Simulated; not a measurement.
# Y/SnS2/Y: the effect of an inserted layer, part 6 of 6

Aim: how does a layer inserted at one face change the conductance of Y/SnS2/Y? Both electrodes are Y hcp(0001); the barrier is SnS2 1T layers (two layers in the relaxed core). In the first transport cell, after relaxation, the nearest pair of electrode and barrier is Y–S at 2.57 Å, along the normal, at the lower face and Y–S at 2.57 Å, along the normal, at the upper one. Added layers are forced onto the same net, whatever their own spacing. All share a net of side 3.68 Å, which strains the lower electrode by +0.5 % and the barrier by +0.0 %, against typed lattice constants near PBE's. The first steps treat the bulk electrodes alone.

PBE+D3(BJ) DFT, plane waves, PAW files (the session's first sound run).

So far, transmission at the Fermi level (a spin, zone mean): step 4 (transmission over a wide range of energy, inserted clean, atomic planes in the …) 0.267; step 5 (conductance, inserted clean, atomic planes in the barrier 6) 0.297; step 7 (the open system: T(E), inserted 1 monolayer of Ag at the left face, gap between …) 0.0600; step 8 (conductance, inserted 1 monolayer of Ag at the left face, gap between the …) 0.0744. Also channels of the lower lead: step 4 1.54; step 5 1.51.

## 9. Relaxing the interfaces, 15 atoms, inserted 1 monolayer of Ru at the left face

This step: PBE+D3(BJ) DFT, plane waves, PAW files.

System of this step: Y/1 monolayer of Ru/SnS2/Y. The cell holds 15 atoms: 8 Y, 1 Ru, 4 S and 2 Sn. Cell: a = 3.680 Å, b = 3.680 Å, c = 50.272 Å, α = 90.0°, β = 90.0°, γ = 120.0°. Vacuum lies along c.

The new interface needs a relaxation of its own, since bond lengths at the faces set the dipole and the overlap. A short slab in vacuum serves: only the barrier and the layers next to it are taken over, and later cells can add or drop layers in the barrier's middle. The dipole correction removes the field that unlike faces would set up across the vacuum. Dispersion is added because the sheets are held by van der Waals forces.

input.yaml

```yaml
crystal:
  lattice:
    - [3.68, 0.0, 0.0]
    - [-1.84, 3.1869734859, 0.0]
    - [0.0, 0.0, 50.2721364558]
  atoms:
    - { symbol: "Y", position: [0.33333333, 0.66666667, 0.1591338774] }
    - { symbol: "Y", position: [0.0, 0.0, 0.215311234] }
    - { symbol: "Y", position: [0.33333333, 0.66666667, 0.2714885907] }
    - { symbol: "Y", position: [0.0, 0.0, 0.3276659473] }
    - { symbol: Ru, position: [0.33333333, 0.66666667, 0.3807212224] }
    - { symbol: S, position: [0.66666667, 0.33333333, 0.4384072529] }
    - { symbol: Sn, position: [0.33333333, 0.66666667, 0.4678470203] }
    - { symbol: S, position: [0.0, 0.0, 0.4972867876] }
    - { symbol: S, position: [0.66666667, 0.33333333, 0.5557684875] }
    - { symbol: Sn, position: [0.33333333, 0.66666667, 0.5852082548] }
    - { symbol: S, position: [0.0, 0.0, 0.6146480222] }
    - { symbol: "Y", position: [0.0, 0.0, 0.6723340527] }
    - { symbol: "Y", position: [0.33333333, 0.66666667, 0.7285114093] }
    - { symbol: "Y", position: [0.0, 0.0, 0.784688766] }
    - { symbol: "Y", position: [0.33333333, 0.66666667, 0.8408661226] }
kpoints:
  mp_grid: { grid: [8, 8, 1] }
scf:
  occupations: { method: fermi_dirac, width: 0.1 }
  max_iter: 150
hamiltonian:
  xc: pbe
  dispersion: d3bj
efield:
  axis: 3
  dipole_correction: true
relax:
  f_tol: 0.04
  max_steps: 60
output:
  forces: true
```

Run with:

```sh
dft run input.yaml --threads 4 --pin off --max-ram 10240MiB --backend cpu --events-out ev --progress --plain --runs-dir out
```

Numbers of over 12 decimals in the logs are rounded to 6 here.

Output:

```text
[...]
Crystal: 15 atoms, lattice volume = 589.595 Å³
Basis set: ecut = 420 eV, 11497 PW (Γ), exchange–correlation on 50×50×720 points (8 copies of the dense FFT grid, shifted against one another)
Bands: 94, of which v1, the nominal top of the filled ones, is band 78 counted from 1 (77 counted from 0)
Symmetry: 6 space group operations
[...]
- { symbol: Sn, position: [0.333333, 0.666667, 0.573378] }
    - { symbol: S, position: [1.6870971517260458e-17, -1.2335811476632908e-17, 0.606251] }
    - { symbol: Y, position: [7.142733357071891e-18, -1.233581147663292e-17, 0.657523] }
    - { symbol: Y, position: [0.333333, 0.666667, 0.713406] }
    - { symbol: Y, position: [5.9133920995212386e-18, -1.233581147663292e-17, 0.769067] }
    - { symbol: Y, position: [0.333333, 0.666667, 0.823324] }
[key lines of the parts left out:]
SCF converged after 4 iterations
Free energy (F): -52329.571075 eV
Fermi energy:    5.557686 eV
Dipole field:    D = 0.000213 V/Å  (p = 0.000693 e·Å, saw-weighted, corrected)
Work function:   Φ+ = 3.3391 eV   Φ− = 3.3499 eV
```

The job ended after 4.5 min (4 threads of Arm Neoverse V2, shared host; peak memory 1.6 GiB; 18 min of CPU time).

Step by step (22 of 28):

| step | energy less that of the first step (eV) | largest force component (eV/Å) |
| --- | --- | --- |
| 1 | 0.0000 | 2.2971 |
| 2 | -0.8872 | 2.3129 |
| 4 | -1.7589 | 0.9134 |
| 5 | -1.9516 | 0.3711 |
| 6 | -2.1037 | 0.5289 |
| 7 | -2.2901 | 0.6577 |
| 9 | -2.4710 | 0.9446 |
| 10 | -2.3728 | 0.6622 |
| 11 | -2.5241 | 0.5426 |
| 13 | -2.3740 | 0.5542 |
| 14 | -2.5027 | 5.1888 |
| 15 | -2.5306 | 0.4880 |
| 16 | -2.5496 | 0.2533 |
| 18 | -2.5998 | 0.0711 |
| 19 | -2.6258 | 0.3507 |
| 20 | -2.6518 | 0.5527 |
| 22 | -2.6905 | 0.1742 |
| 23 | -2.6952 | 0.1938 |
| 24 | -2.6898 | 1.5033 |
| 25 | -2.6957 | 0.1933 |
| 27 | -2.6962 | 0.0185 |
| 28 | -2.6962 | 0.0185 |

Relaxation steps 9, 10, 12, 13, 14, 24 were tried and not accepted.

The run keeps the 6 symmetry operations that it works with, so distortions that break them were not tested.

The atoms that moved most (Å):

```csv
atom,dx,dy,dz,length
Y1,0.000,0.000,1.507,1.507
Y4,0.000,0.000,1.418,1.418
Y2,0.000,0.000,1.413,1.413
Y3,0.000,0.000,1.356,1.356
Y15,0.000,0.000,-0.882,0.882
Y14,0.000,0.000,-0.785,0.785
Y13,0.000,0.000,-0.759,0.759
Y12,0.000,0.000,-0.745,0.745
```

Final coordinates:

```xyz
15
Lattice="3.6800 0.0000 0.0000 -1.8400 3.1870 0.0000 0.0000 0.0000 50.2721" Properties=species:S:1:pos:R:3
Y     0.0000    2.1246    9.5070
Y     0.0000    0.0000   12.2373
Y     0.0000    2.1246   15.0046
Y     0.0000    0.0000   17.8906
Ru    0.0000    2.1246   19.5846
S     1.8400    1.0623   21.4270
Sn    0.0000    2.1246   23.1382
S     0.0000    0.0000   24.6157
S     1.8400    1.0623   27.3664
Sn    0.0000    2.1246   28.8249
S     0.0000    0.0000   30.4775
Y     0.0000    0.0000   33.0551
Y     0.0000    2.1246   35.8644
Y     0.0000    0.0000   38.6627
Y     0.0000    2.1246   41.3902
```

The largest force component on a free atom ends at 0.018 eV/Å. At one or more of this run's solves the program warned of density in the dipole ramp over its bound, where dipole, forces and levels can be off.

## 10. T(E) of the junction, inserted 1 monolayer of Ru at the left face, gap between the electrodes 15.16 Å

This step: PBE DFT, plane waves, PAW files; ballistic transmission by layer matching between semi-infinite leads.

System of this step: Y/1 monolayer of Ru/SnS2/Y. The cell holds 29 atoms: 22 Y, 1 Ru, 4 S and 2 Sn. Cell: a = 3.680 Å, b = 3.680 Å, c = 84.863 Å, α = 90.0°, β = 90.0°, γ = 120.0°. Regions: left electrode, 11 atoms (11 Y); barrier, 7 atoms (1 Ru, 4 S and 2 Sn); right electrode, 11 atoms (11 Y). Vacuum lies along c.

A wide window again for the changed junction, to set beside the clean one.

input.yaml

```yaml
crystal:
  lattice:
    - [3.68, 0.0, 0.0]
    - [-1.84, 3.1869734859, 0.0]
    - [0.0, 0.0, 84.8633109767]
  atoms:
    - { symbol: "Y", position: [0.0, 0.0, 0.0824855868] }
    - { symbol: "Y", position: [0.33333333, 0.66666667, 0.1152202582] }
    - { symbol: "Y", position: [0.0, 0.0, 0.1479549296] }
    - { symbol: "Y", position: [0.33333333, 0.66666667, 0.1806896011] }
    - { symbol: "Y", position: [0.0, 0.0, 0.2134242725] }
    - { symbol: "Y", position: [0.33333333, 0.66666667, 0.246158944] }
    - { symbol: "Y", position: [0.0, 0.0, 0.2788936154] }
    - { symbol: "Y", position: [0.33333333, 0.66666667, 0.3116282869] }
    - { symbol: "Y", position: [0.0, 0.0, 0.3443629583] }
    - { symbol: "Y", position: [0.33333333, 0.66666667, 0.3770976297] }
    - { symbol: "Y", position: [0.0, 0.0, 0.4111046305] }
    - { symbol: Ru, position: [0.33333333, 0.66666667, 0.4310659576] }
    - { symbol: S, position: [0.66666667, 0.33333333, 0.4527765856] }
    - { symbol: Sn, position: [0.33333333, 0.66666667, 0.4729406233] }
    - { symbol: S, position: [0.0, 0.0, 0.4903513544] }
    - { symbol: S, position: [0.66666667, 0.33333333, 0.5227639455] }
    - { symbol: Sn, position: [0.33333333, 0.66666667, 0.5399514655] }
    - { symbol: S, position: [0.0, 0.0, 0.5594251516] }
    - { symbol: "Y", position: [0.0, 0.0, 0.5897980299] }
    - { symbol: "Y", position: [0.33333333, 0.66666667, 0.6229023703] }
    - { symbol: "Y", position: [0.0, 0.0, 0.6556370417] }
    - { symbol: "Y", position: [0.33333333, 0.66666667, 0.6883717131] }
    - { symbol: "Y", position: [0.0, 0.0, 0.7211063846] }
    - { symbol: "Y", position: [0.33333333, 0.66666667, 0.753841056] }
    - { symbol: "Y", position: [0.0, 0.0, 0.7865757275] }
    - { symbol: "Y", position: [0.33333333, 0.66666667, 0.8193103989] }
    - { symbol: "Y", position: [0.0, 0.0, 0.8520450704] }
    - { symbol: "Y", position: [0.33333333, 0.66666667, 0.8847797418] }
    - { symbol: "Y", position: [0.0, 0.0, 0.9175144132] }
kpoints:
  mp_grid: { grid: [8, 8, 1] }
scf:
  occupations: { method: fermi_dirac, width: 0.1 }
  max_iter: 150
hamiltonian:
  xc: pbe
output:
  transmission:
    kmesh: [12, 12]
    e_range: [-4, 2]
    de: 0.1
    leads: [[4, 6], [23, 25]]
  dos: { projected: true, e_range: [-6, 5], de: 0.05 }
  write_potential: true
  write_density: true
  volumetric_format: npy
```

Output:

```text
[...]
Crystal: 29 atoms, lattice volume = 995.282 Å³
Basis set: ecut = 420 eV, 19495 PW (Γ)
Bands: 186, of which v1, the nominal top of the filled ones, is band 155 counted from 1 (154 counted from 0)
Symmetry: 6 space group operations
[...]
k-points: 10 of 64 (time reversal used)
[...]
--- Transmission ---
  basis      : 109 plane waves across, 84 finite elements along
  points     : 19, standing for a mesh of 12 x 12
[...]
channels       : 1.541667e0 a spin
[...]
slowest decay  : 0.1570 /Å at (0.1667, 0.0000)
[...]
channels       : 1.541667e0 a spin
[...]
slowest decay  : 0.1572 /Å at (0.1667, 0.0000)
  junction   : crystal 0 to crystal 1, 20.20 to 60.50 Å
    transmission   : 1.582111e-1 a spin
[...]
[key lines of the parts left out:]
SCF converged after 12 iterations
Free energy (F): -106206.182436 eV
Fermi energy:    7.776056 eV
```

Wall time 3.5 min (4 threads); peak memory 4.5 GiB.

One spin. Table of transmission, zone mean by energy, zero at the Fermi level:

energy (eV), transmission, zone mean and a bar:
```
    -4.00      0.053 #######
    -3.70      0.056 #######
    -3.40      0.072 #########
    -3.10      0.070 #########
    -2.90      0.094 ############
    -2.80      0.115 ###############
    -2.60      0.135 #################
    -2.50      0.148 ###################
    -2.30      0.191 #########################
    -2.00      0.092 ############
    -1.70      0.012 #
    -1.40      0.008 #
    -1.10      0.003 
    -0.90      0.002 
    -0.60      0.112 ##############
    -0.50      0.152 ####################
    -0.30      0.089 ###########
    -0.10      0.233 ##############################
     0.00      0.158 ####################
     0.30      0.052 ######
     0.60      0.004 
     0.90      0.035 ####
     1.10      0.025 ###
     1.40      0.018 ##
     1.70      0.005 
     2.00      0.002
```

At the Fermi level the transmission is 0.16, as a zone mean for one spin on this coarse mesh. In the worse lead the potential repeats within 76 meV, which the program flags as too much for a lead, so G carries that doubt.

## 11. Conductance, inserted 1 monolayer of Ru at the left face, gap between the electrodes 15.16 Å

The conductance of the changed junction, on the mesh and energies of the first conductance run.

Edit input.yaml of step 10 so:

```diff
@@ -44,9 +44,5 @@
   transmission:
-    kmesh: [12, 12]
-    e_range: [-4, 2]
-    de: 0.1
+    kmesh: [30, 30]
+    e_range: [-0.26, 0.27]
+    de: 0.0375
     leads: [[4, 6], [23, 25]]
-  dos: { projected: true, e_range: [-6, 5], de: 0.05 }
-  write_potential: true
-  write_density: true
-  volumetric_format: npy
```

Output:

```text
[...]
Crystal: 29 atoms, lattice volume = 995.282 Å³
Basis set: ecut = 420 eV, 19495 PW (Γ)
Bands: 186, of which v1, the nominal top of the filled ones, is band 155 counted from 1 (154 counted from 0)
Symmetry: 6 space group operations
[...]
k-points: 10 of 64 (time reversal used)
[...]
channels       : 1.513333e0 a spin
[...]
slowest decay  : 0.0427 /Å at (0.1667, 0.0667)
[...]
filled         : 5.1 meV under the level at which it is neutral
    channels       : 1.513333e0 a spin
[...]
slowest decay  : 0.0436 /Å at (0.1667, 0.0667)
  junction   : crystal 0 to crystal 1, 20.20 to 60.50 Å
    transmission   : 1.465996e-1 a spin
[...]
resistance     : 8.9208e-3 Ω µm² beyond half of each lead's own
[key lines of the parts left out:]
SCF converged after 12 iterations
Free energy (F): -106206.182436 eV
Fermi energy:    7.776056 eV
```

It took 11 min on 4 threads; peak memory 4 GiB; 25 min of CPU time.

One spin. Table of transmission, zone mean by energy, zero at the Fermi level:

| energy (eV) | transmission, zone mean |
| --- | --- |
| -0.260 | 0.0934 |
| -0.223 | 0.115 |
| -0.185 | 0.146 |
| -0.147 | 0.176 |
| -0.110 | 0.213 |
| -0.072 | 0.228 |
| -0.035 | 0.179 |
| 0.003 | 0.147 |
| 0.040 | 0.122 |
| 0.077 | 0.0860 |
| 0.115 | 0.0752 |
| 0.152 | 0.0651 |
| 0.190 | 0.0564 |
| 0.228 | 0.0467 |
| 0.265 | 0.0404 |

G = 1.0e14 S/m² (1/G = 0.00993 Ω µm²), 0.52 times the clean junction, a change inside the error estimates. The largest error estimate is 111 %, from the leads' potential steps. In the worse lead the potential repeats within 76 meV, which the program flags as too much for a lead, so G carries that doubt.

## 12. The runs side by side

This step: Conductance with and without an inserted layer.

No new run: the results side by side.

Ladder, by row:

```
                             level        run  G (S/m²)  resistance beyond half of each lead's own (Ω µm²)  core seconds
                             clean  converged   1.94e14                                           0.004136          1317
1 monolayer of Ag at the left face  converged   5.00e13                                            0.01898          1536
1 monolayer of Ru at the left face  converged   1.01e14                                           0.008921          1525
```

## 13. A repeat with changed settings

This step: PBE DFT, plane waves, PAW files; ballistic transmission by layer matching between semi-infinite leads; changed: output.transmission.e_range = [-80, 80], output.transmission.de = 5.

System of this step: Y/SnS2/Y. The cell holds 28 atoms: 22 Y, 4 S and 2 Sn. Cell: a = 3.680 Å, b = 3.680 Å, c = 83.807 Å, α = 90.0°, β = 90.0°, γ = 120.0°. Regions: left electrode, 11 atoms (11 Y); barrier, 6 atoms (4 S and 2 Sn); right electrode, 11 atoms (11 Y). Vacuum lies along c.

This run repeats an earlier one, its twin (the spectrum run, 6 atomic planes between the electrodes, clean), with two settings changed (output.transmission.e_range, output.transmission.de; files written aside). The setting was drawn as a possible misstep, on purpose. Where the input is shown as a difference, that is against the step before, not the twin.

input.yaml

```yaml
crystal:
  lattice:
    - [3.68, 0.0, 0.0]
    - [-1.84, 3.1869734859, 0.0]
    - [0.0, 0.0, 83.8067918871]
  atoms:
    - { symbol: "Y", position: [0.0, 0.0, 0.0835254499] }
    - { symbol: "Y", position: [0.33333333, 0.66666667, 0.1166727944] }
    - { symbol: "Y", position: [0.0, 0.0, 0.1498201389] }
    - { symbol: "Y", position: [0.33333333, 0.66666667, 0.1829674834] }
    - { symbol: "Y", position: [0.0, 0.0, 0.2161148279] }
    - { symbol: "Y", position: [0.33333333, 0.66666667, 0.2492621725] }
    - { symbol: "Y", position: [0.0, 0.0, 0.282409517] }
    - { symbol: "Y", position: [0.33333333, 0.66666667, 0.3155568615] }
    - { symbol: "Y", position: [0.0, 0.0, 0.348704206] }
    - { symbol: "Y", position: [0.33333333, 0.66666667, 0.3818515505] }
    - { symbol: "Y", position: [0.0, 0.0, 0.4153917222] }
    - { symbol: S, position: [0.0, 0.0, 0.4460522995] }
    - { symbol: Sn, position: [0.66666667, 0.33333333, 0.4658432412] }
    - { symbol: S, position: [0.33333333, 0.66666667, 0.4832811072] }
    - { symbol: S, position: [0.0, 0.0, 0.516671631] }
    - { symbol: Sn, position: [0.66666667, 0.33333333, 0.5341125635] }
    - { symbol: S, position: [0.33333333, 0.66666667, 0.5538588086] }
    - { symbol: "Y", position: [0.33333333, 0.66666667, 0.5845773805] }
    - { symbol: "Y", position: [0.66666667, 0.33333333, 0.6181484495] }
    - { symbol: "Y", position: [0.33333333, 0.66666667, 0.651295794] }
    - { symbol: "Y", position: [0.66666667, 0.33333333, 0.6844431385] }
    - { symbol: "Y", position: [0.33333333, 0.66666667, 0.717590483] }
    - { symbol: "Y", position: [0.66666667, 0.33333333, 0.7507378275] }
    - { symbol: "Y", position: [0.33333333, 0.66666667, 0.7838851721] }
    - { symbol: "Y", position: [0.66666667, 0.33333333, 0.8170325166] }
    - { symbol: "Y", position: [0.33333333, 0.66666667, 0.8501798611] }
    - { symbol: "Y", position: [0.66666667, 0.33333333, 0.8833272056] }
    - { symbol: "Y", position: [0.33333333, 0.66666667, 0.9164745501] }
kpoints:
  mp_grid: { grid: [8, 8, 1] }
scf:
  occupations: { method: fermi_dirac, width: 0.1 }
  max_iter: 150
hamiltonian:
  xc: pbe
output:
  transmission:
    kmesh: [12, 12]
    e_range: [-80, 80]
    de: 5
    leads: [[4, 6], [22, 24]]
  dos: { projected: true, e_range: [-6, 5], de: 0.05 }
  write_potential: true
  write_density: true
  volumetric_format: npy
```

Output:

```text
Error: inconsistent input (output.transmission.e_range, basis.ecutwfc): energies over 52 eV from the Fermi level are not served at this cutoff: ask for nearer ones, or raise it
```

It took 0.03 s on 4 threads; peak memory 0.086 GiB.

The program refused the input before any cycle.

The program's message: “Error: inconsistent input (output.transmission.e_range, basis.ecutwfc): energies over 52 eV from the Fermi level are not served at this cutoff: ask for nearer ones, or raise it”

The change that led to it: output.transmission.e_range = [-80, 80] and output.transmission.de = 5.

## 14. Summary of results

```
conductance, clean                              : 1.9e14 S/m²
conductance, 1 monolayer of Ag at the left face : 5.0e13 S/m²
conductance, 1 monolayer of Ru at the left face : 1.0e14 S/m²
```

In words: With 1 monolayer of Ag at the left face the conductance is 0.26 times that of the clean junction. With 1 monolayer of Ru at the left face the conductance is 0.52 times that of the clean junction, a change inside the error estimates. The program's largest error estimate on these conductances is 111 %, from the leads' potential steps, in the run that gave 1.0e14 S/m², so that value may be off by a large factor, and what is derived from it shares the doubt. In 2 of these 3 runs a lead's potential steps by more than 25 meV, which the program flags as too much. No spin-orbit coupling, phonons, disorder or image charges enter; the interfaces are ordered, one cell wide and lattice-matched by strain. Semilocal gaps are too small, which can bring a band edge of the barrier nearer to the Fermi level than it is.

[Logs are printed without paths, hosts, clocks, repeated set-up lines and the standing remarks that a program may print on its own settings, such as how far it seeks lower states.]

[Hosts, paths, dates, database ids (printed as entryN), source tags and the programs' standing remarks are cut or masked in the printed files.]
